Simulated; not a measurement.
## Fe/AgBr/Fe: conductance against the thickness of the layer

Wanted: T(E), the conductance and its decay constant for Fe/AgBr/Fe. Both electrodes are Fe bcc(001) sqrt2 x sqrt2; the barrier is AgBr rock salt(001) (non-polar). In the first transport cell, after relaxation, the nearest pair of electrode and barrier is Fe–Br at 2.65 Å, along the normal, at the lower face and Fe–Br at 2.65 Å, along the normal, at the upper one. All share a net of side 4.13 Å, which strains the lower electrode by +3.2 % and the barrier by +0.0 %, against typed lattice constants near PBE's. The first steps treat the bulk electrodes alone.

Program: an electronic-structure code. Level of theory: PBE DFT, plane waves, PAW files, in the first sound run; inputs show where later runs differ. Results are calculated unless marked as measured.

### Step 1. The structure

The structure is tetragonal, space group I4/mmm (No. 139). Conventional cell: a = 2.920 Å, b = 2.920 Å, c = 2.767 Å, α = 90.00°, β = 90.00°, γ = 90.00°. Nearest to Fe lie 10 Fe at 2.49 to 2.77 Å.

Coordinates:

```cif
data_structure
_symmetry_space_group_name_H-M 'I4/mmm'
_symmetry_Int_Tables_number 139
_cell_length_a 2.9204
_cell_length_b 2.9204
_cell_length_c 2.7668
_cell_angle_alpha 90.000
_cell_angle_beta 90.000
_cell_angle_gamma 90.000
_cell_volume 23.60
loop_
_atom_site_label
_atom_site_type_symbol
_atom_site_symmetry_multiplicity
_atom_site_Wyckoff_symbol
_atom_site_fract_x
_atom_site_fract_y
_atom_site_fract_z
_atom_site_occupancy
Fe1 Fe 2 a 0.00000 0.00000 0.00000 1
```

### Step 2. The strained electrode

The electrode is held to the junction's net and relaxed along the normal; its spacing is used for the ideal lead layers.

Contents of input.yaml:

```yaml
crystal:
  lattice:
    - [4.13, 0.0, 0.0]
    - [0.0, 4.13, 0.0]
    - [0.0, 0.0, 2.7667542956]
  atoms:
    - { symbol: Fe, position: [0.0, 0.0, 0.0], spin: 2.4 }
    - { symbol: Fe, position: [0.5, 0.5, 0.0], spin: 2.4 }
    - { symbol: Fe, position: [0.5, 0.0, 0.5], spin: 2.4 }
    - { symbol: Fe, position: [0.0, 0.5, 0.5], spin: 2.4 }
magnetization:
  spin_polarized: true
kpoints:
  mp_grid: { grid: [8, 8, 11] }
scf:
  occupations: { method: fermi_dirac, width: 0.1 }
  max_iter: 150
hamiltonian:
  xc: pbe
relax:
  f_tol: 0.01
  max_steps: 40
  cell: { fix: [a, b, angles] }
```

Run with:

```
$ dft run input.yaml --threads 8 --pin off --max-ram 40960MiB --backend cuda --events-out ev --progress --plain --runs-dir out
```

Numbers of over 12 decimals in the logs are rounded to 6 here.

Output:

```text
Engine: dft, aarch64-unknown-linux-gnu
Pseudopotentials: kind: paw
Pseudopotential: Fe, paw, valence charge 16, recommended cutoff 420 eV (normal), Fe.paw
Functional definition: PBE
  parameter kappa = 0.804
  parameter beta = 0.066725
  exchange = pbe_x(kappa = kappa, mu = beta*pi^2/3)
  correlation = pbe_c(beta = beta)
[...]
Crystal: 4 atoms, lattice volume = 47.192 Å³
Basis set: ecut = 420 eV, 929 PW (Γ), exchange–correlation on 60×60×40 points (8 copies of the dense FFT grid, shifted against one another)
Bands: 45, of which v1, the nominal top of the filled ones, is band 32 counted from 1 (31 counted from 0)
Symmetry: 64 space group operations
Space group: I4/mmm (ITA 139), of the structure as read, at distance tolerance 3.6e-5 Å
Magnetic group: BNS 139.531 (UNI 1191), of the structure as read, at distance tolerance 3.6e-5 Å
k-points: 90 of 704
Non-local potential: Fe, projectors of the file, l = 0: 3, l = 1: 2, l = 2: 3, l = 3: 1
PAW form: soft (Blöchl's): semilocal exchange-correlation on the pseudo side does not see the compensation charge
PAW one-centre angular grid: Fe, 590 points (default); XC on 64 Gauss nodes
Initial density: superposition of atomic densities (chi_scale 0.1, normalization cell)
Starting moments: Σ|m| = 9.6 μB on 4 of 4 sites
Initial wavefunctions: pseudopotential atomic-orbital guess
[...]
Functional: x = pbe(κ = 0.804, μ = 0.219515), c = pbe(β = 0.066725)
SCF iter   1: F=—  HF=-17921.821914 eV  |F-HF|=—  |Δ(HF+E_count)|=         —  Δρ=7.95e-2 (↑5.06e-2 ↓7.95e-2)  dr2=4.79e0  dr2_m=2.87e-1  M=8.751 μB ∫|m|=8.906 μB  β_m=0.30  ethr=3.10e-3  ⟨swp⟩=4.4  Hψ=25824  notcnv=0
Mixer restart at iter 1: flushing history
preconditioner: auto → Kerker (q_TF=auto, 2.870 Å⁻¹)  [metal: Δε(μ)=0.005 eV  Ē_g=7.679 eV  σ=0.100 eV  W_gap=0.01  n_scr=18 (ndim 8)  ℏωp=30.6 eV  f_vac=0.000  D(μ)=3.79/eV (n_scr^D=46)]
spin=Collinear: Kerker preconditioning applied to the charge; magnetization (m = ρ↑ − ρ↓) channel mixes plain (no charge-response kernel on spin).
SCF iter   2: F=—  HF=-17920.231226 eV  |F-HF|=—  |Δ(HF+E_count)|=    1.59e0  Δρ=4.29e-2 (↑1.19e-2 ↓4.29e-2)  dr2=6.18e-1  dr2_m=2.44e-1  M=8.858 μB ∫|m|=9.093 μB  β_m=0.39  ethr=3.10e-3  ⟨swp⟩=2.5  Hψ=13855  notcnv=0  defer=180
[...]
SCF iter   4: F=—  HF=-17921.856603 eV  |F-HF|=—  |Δ(HF+E_count)|=         —  Δρ=1.84e-2 (↑1.84e-2 ↓3.00e-3)  dr2=9.38e-2  dr2_m=4.32e-2  M=9.034 μB ∫|m|=9.481 μB  β_m=0.65  ethr=2.34e-5  ⟨swp⟩=2.4  Hψ=16266  notcnv=0  defer=178
Mixer restart at iter 4: flushing history
SCF iter   5: F=—  HF=-17921.928078 eV  |F-HF|=—  |Δ(HF+E_count)|=   7.15e-2  Δρ=2.70e-3 (↑2.29e-3 ↓2.70e-3)  dr2=2.71e-3  dr2_m=5.25e-4  M=8.932 μB ∫|m|=9.406 μB  β_m=0.64  ethr=2.34e-5  ⟨swp⟩=2.1  Hψ=16757  notcnv=0  defer=180
[...]
SCF iter  11: F=-17921.931379 eV  HF=-17921.931379 eV  |F-HF|=1.00e-9  |Δ(HF+E_count)|=   1.10e-9  Δρ=2.32e-6 (↑2.32e-6 ↓1.15e-6)  dr2=2.32e-9  dr2_m=3.41e-10  M=8.941 μB ∫|m|=9.444 μB  ethr=6.08e-11  ⟨swp⟩=2.0  Hψ=24129  notcnv=0
SCF 1 converged in 11 iterations: F = -17921.931379 eV  dr2 = 2.32e-9
  greatest PAW one-centre occupation: 1.001 electrons in one spin orbital (limit 2), on the Fe atom at site 3 (counted from 0), in its partial waves of l = 1
relax step   1: F+E_penalty+E_count = -17921.93137876 eV  Δ(F+E_penalty+E_count) = +0.000e0 eV  max|allowed force component| = 3.395e-26 eV/Å  Δτ_max = 0.0000 Å  P = -6.227 GPa  Ω = 47.192 Å³  fix = [a, b, alpha, beta, gamma]  reactions: a -8.322, b -8.322 GPa  (11 SCF iters, dr2 threshold 1.00e-7 eV, accepted)
[...]
Crystal: 4 atoms, lattice volume = 46.979 Å³
[...]
Starting moments: Σ|m| = 9.6 μB on 4 of 4 sites; this step starts from the density that it was given
[...]
iter 1 solved again at ethr=1.38e-6 eV; its pass at ethr=3.10e-3 eV (dr2=8.86e-4 eV) is discarded
SCF iter   1: F=—  HF=-17921.933235 eV  |F-HF|=—  |Δ(HF+E_count)|=         —  Δρ=2.02e-3 (↑2.02e-3 ↓6.28e-4)  dr2=9.33e-4  dr2_m=6.58e-4  M=8.904 μB ∫|m|=9.401 μB  β_m=0.65  ethr=1.38e-6  ⟨swp⟩=2.0  Hψ=33067  notcnv=0
preconditioner: auto → none  [metal: Δε(μ)=0.004 eV  Ē_g=7.856 eV  σ=0.100 eV  W_gap=0.01  n_scr=4 (ndim 8)  ℏωp=30.6 eV  f_vac=0.000  D(μ)=3.95/eV (n_scr^D=46)]
[...]
SCF 2 converged in 7 iterations: F = -17921.933406 eV  dr2 = 6.41e-8
relax step   2: F+E_penalty+E_count = -17921.93340617 eV  Δ(F+E_penalty+E_count) = -2.027e-3 eV  max|allowed force component| = 6.197e-27 eV/Å  Δτ_max = 0.0000 Å  P = -5.467 GPa  Ω = 46.979 Å³  energy of the carried Pulay correction = +1.243e-4 eV  fix = [a, b, alpha, beta, gamma]  reactions: a -7.797, b -7.797 GPa  (7 SCF iters, dr2 threshold 4.00e-7 eV, accepted)
[...]
SCF 3 converged in 7 iterations: F = -17921.933829 eV  dr2 = 1.56e-8
relax step   3: F+E_penalty+E_count = -17921.93382879 eV  Δ(F+E_penalty+E_count) = -4.226e-4 eV  max|allowed force component| = 2.504e-26 eV/Å  Δτ_max = 0.0000 Å  P = -4.952 GPa  Ω = 46.839 Å³  energy of the carried Pulay correction = +2.060e-4 eV  fix = [a, b, alpha, beta, gamma]  reactions: a -7.443, b -7.443 GPa  (7 SCF iters, dr2 threshold 4.00e-7 eV, accepted)
[...]
SCF 4 converged in 6 iterations: F = -17921.933643 eV  dr2 = 2.45e-11
relax step   4: F+E_penalty+E_count = -17921.93364252 eV  Δ(F+E_penalty+E_count) = +1.863e-4 eV  max|allowed force component| = 7.108e-28 eV/Å  Δτ_max = 0.0000 Å  P = -4.954 GPa  Ω = 46.839 Å³  fix = [a, b, alpha, beta, gamma]  reactions: a -7.444, b -7.444 GPa  stress off target by 2.82e-2 GPa on what of the cell is left free  SCF on the basis re-selected at this cell (its energy is not comparable with the rows above)  (6 SCF iters)
[...]
SCF converged after 6 iterations
Magnetization: 8.8935 μB (36.4467 up, 27.5533 down)
Absolute magnetization: 9.3859 μB (∫|ρ↑−ρ↓|, with the PAW one-centre terms)
Spin contamination: 0.1607 ħ² per cell (⟨S²⟩ above its minimum at these occupations)
Per-site moments (μB) at R_I (Å): [(2.274604, 1.022916), (2.274604, 1.022916), (2.274604, 1.022916), (2.274604, 1.022916)]
Free energy (F): -17921.933643 eV
Harris-Foulkes:  -17921.933643 eV  (|F-HF|=1.82e-11)
Internal energy: -17921.803840 eV  (E = F + TS)
E sigma→0 (E₀):  -17921.868741 eV
Entropy (-TS):   -0.129802 eV (-32.451 meV/atom)
Fermi energy:    17.875972 eV
--- Per-component energies (eV) ---
  E_band       = -885.751225
  E_kinetic    = 1398.525628
  E_local      = -8407.343434  (includes V_loc(G=0)·N_el)
  E_nonlocal   = 875.447057
  E_hartree    = 3524.767612
  E_xc         = -470.340935
  E_vxc        = -605.566162  (∫ρ·V_xc dr)
  E_paw        = -5465.806868  (= ΣΔE_a)
  E_vpaw       = -1196.352060  (= ΣTr[D̂ρ^β])
  E_aug_tail   = 0.003113  (compensation charges beyond the density's cutoff)
  E_ewald      = -9377.056014
  E_smearing   = -0.129802  (= −TS)
  E_closure    = -0.000000  (closes the sum)
  Σ components = -17921.933643   (vs F -17921.933643, Δ=0.00e0)
--- Forces (eV/Å), atoms counted from 1 ---
  atom   1  Fe     0.00000000     0.00000000    -0.00000000
  atom   2  Fe    -0.00000000    -0.00000000    -0.00000000
  atom   3  Fe    -0.00000000     0.00000000     0.00000000
  atom   4  Fe    -0.00000000    -0.00000000     0.00000000
  max |Σ_I F_I| component: 6.41e-28 eV/Å
--- Stress (GPa, compression-positive) ---
       -7.444369      -0.000000      -0.000000
       -0.000000      -7.444369       0.000000
       -0.000000       0.000000       0.028154
  P = ⅓ Tr σ = -4.9535 GPa (-49.535 kbar)
--- Band table (eV; the first three rows and the last of 180) ---
  k-point 0 ↑: bands = [... 28 lower, 16.6071, 16.8207, 16.8207, 16.9121, 17.9038, 17.9038, 17.9819, 17.9819, ... 9 higher]
  k-point 1 ↑: bands = [... 28 lower, 16.6483, 16.8249, 16.8249, 16.8390, 17.0410, 17.0410, 17.7414, 17.7414, ... 9 higher]
  k-point 2 ↑: bands = [... 28 lower, 16.6236, 16.7311, 16.7311, 16.8052, 16.8364, 16.8364, 17.3352, 17.3352, ... 9 higher]
  k-point 89 ↓: bands = [... 28 lower, 19.4919, 19.4919, 19.4919, 19.4919, 20.0295, 20.0295, 20.0295, 20.0295, ... 9 higher]
--- Relaxed structure (3 steps of the walk, 3 accepted, 1 SCFs on fresh bases) ---
  F+E_penalty+E_count = -17921.93364252 eV   max|allowed force component| = 7.108e-28 eV/Å   (the final SCF, on the basis selected at the relaxed cell)
  cell:  # Å, volume = 46.8386 Å³
    - [4.13, 0, 0]
    - [0, 4.13, 0]
    - [0, 0, 2.746023]
  atoms:
    - { symbol: Fe, position: [0, 0, 0] }
    - { symbol: Fe, position: [0.5, 0.5, 0] }
    - { symbol: Fe, position: [0.5, 0, 0.5] }
    - { symbol: Fe, position: [0, 0.5, 0.5] }
```

Wall time 4.9 s (1 × NVIDIA GB200 with 8 threads of Arm Neoverse V2, shared host); peak memory 1.1 GiB.

Step by step:

```csv
step,energy less that of the first step (eV),largest force component (eV/Å),pressure (GPa),volume (Å³)
1,0.0000,0.0000,-6.23,47.19
2,-0.0020,0.0000,-5.47,46.98
3,-0.0024,0.0000,-4.95,46.84
4,-0.0023,0.0000,-4.95,46.84
```

The log counts 1 steps on a newly chosen plane-wave basis, not all of them marked here; energy and pressure can jump at such steps.

The run keeps the 64 symmetry operations that it works with, so distortions that break them were not tested.

```csv
cell as run,before,after,change
a (Å),4.130,4.130,+0.0 %
b (Å),4.130,4.130,+0.0 %
c (Å),2.767,2.746,-0.7 %
volume (Å³/atom),11.80,11.71,-0.7 %
```

This step gave:

- free energy: -17921.9336 eV
- Fermi energy: 17.88 eV
- total moment: 8.893 μB
- absolute moment: 9.386 μB
- pressure: -4.954 GPa

[end of part 1 of 9]

[Logs are printed without paths, hosts, clocks, repeated set-up lines and the standing remarks that a program may print on its own settings, such as how far it seeks lower states.]

[Hosts, paths, dates, database ids (printed as entryN), source tags and the programs' standing remarks are cut or masked in the printed files.]
